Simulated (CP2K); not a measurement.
Consider maleic anhydride at its PBE geometry (Å).

```xyz
9

O     2.4721    0.3220    0.1985
C     1.2697    0.2504    0.1194
O     0.4233    1.3752    0.2840
C    -0.9118    0.9203    0.1197
O    -1.8683    1.6531    0.1989
C    -0.8665   -0.5415   -0.1505
C     0.4143   -0.9343   -0.1508
H    -1.7698   -1.1232   -0.3097
H     0.8369   -1.9221   -0.3097
```

Method: CP2K XAS_TDP, all-electron GAPW, PBEh(45%), aug-cc-pVDZ, TDA, GW2X-corrected core level, no relativity.

**Question.** Where do the C K-edge lines lie, and how strong are they?

Leading lines: C2 289.57 eV and C6 286.43 eV. The leading line of an atom is its first one with 35 % of the strongest within 2.5 eV of its lowest line over the strength cut. Core ionisation energies at this level: C2 297.44 and C6 294.19 eV.

The first six lines of each atom with a strength over 0.0015:

```csv
atom,energy (eV),states,"strength, one atom",above the computed threshold
"C2 (bonded to C and 2 O), 2 alike",289.57,1,0.0547,
,293.48,1,0.0239,
,295.22,1,0.0119,
,296.29,2,0.0047,
,296.56,1,0.0067,
,296.66,1,0.0267,
"C6 (bonded to 2 C and H), 2 alike",286.43,1,0.0426,
,291.32,1,0.0145,
,291.68,1,0.0117,
,292.64,1,0.0111,
,292.79,1,0.0031,
,293.36,1,0.0032,
```

Lines are vertical, at one geometry, with no vibrational structure. GW2X ionisation energies and lines can be off by 1 to 2 eV either way, and a good line position may hide errors that cancel. These values hold no scalar relativity, about 0.1 eV for C 1s. Rydberg lines, and the discretised continuum above threshold, depend on the basis and the box.

Cost of the run (CP2K, core-level spectrum, PBEh(45%), all-electron, C4H2O3, 9 atoms, basis aug-cc-pVDZ): 27 s of wall time on 4 threads of Arm Neoverse N1, shared host.

[Banner, clock and machine lines of the logs are left out without a mark of their own.]

[Logs are printed without paths, hosts, clocks, repeated set-up lines and the standing remarks that a program may print on its own settings, such as how far it seeks lower states.]

[Hosts, paths, dates, database ids (printed as entryN), source tags and the programs' standing remarks are cut or masked in the printed files.]
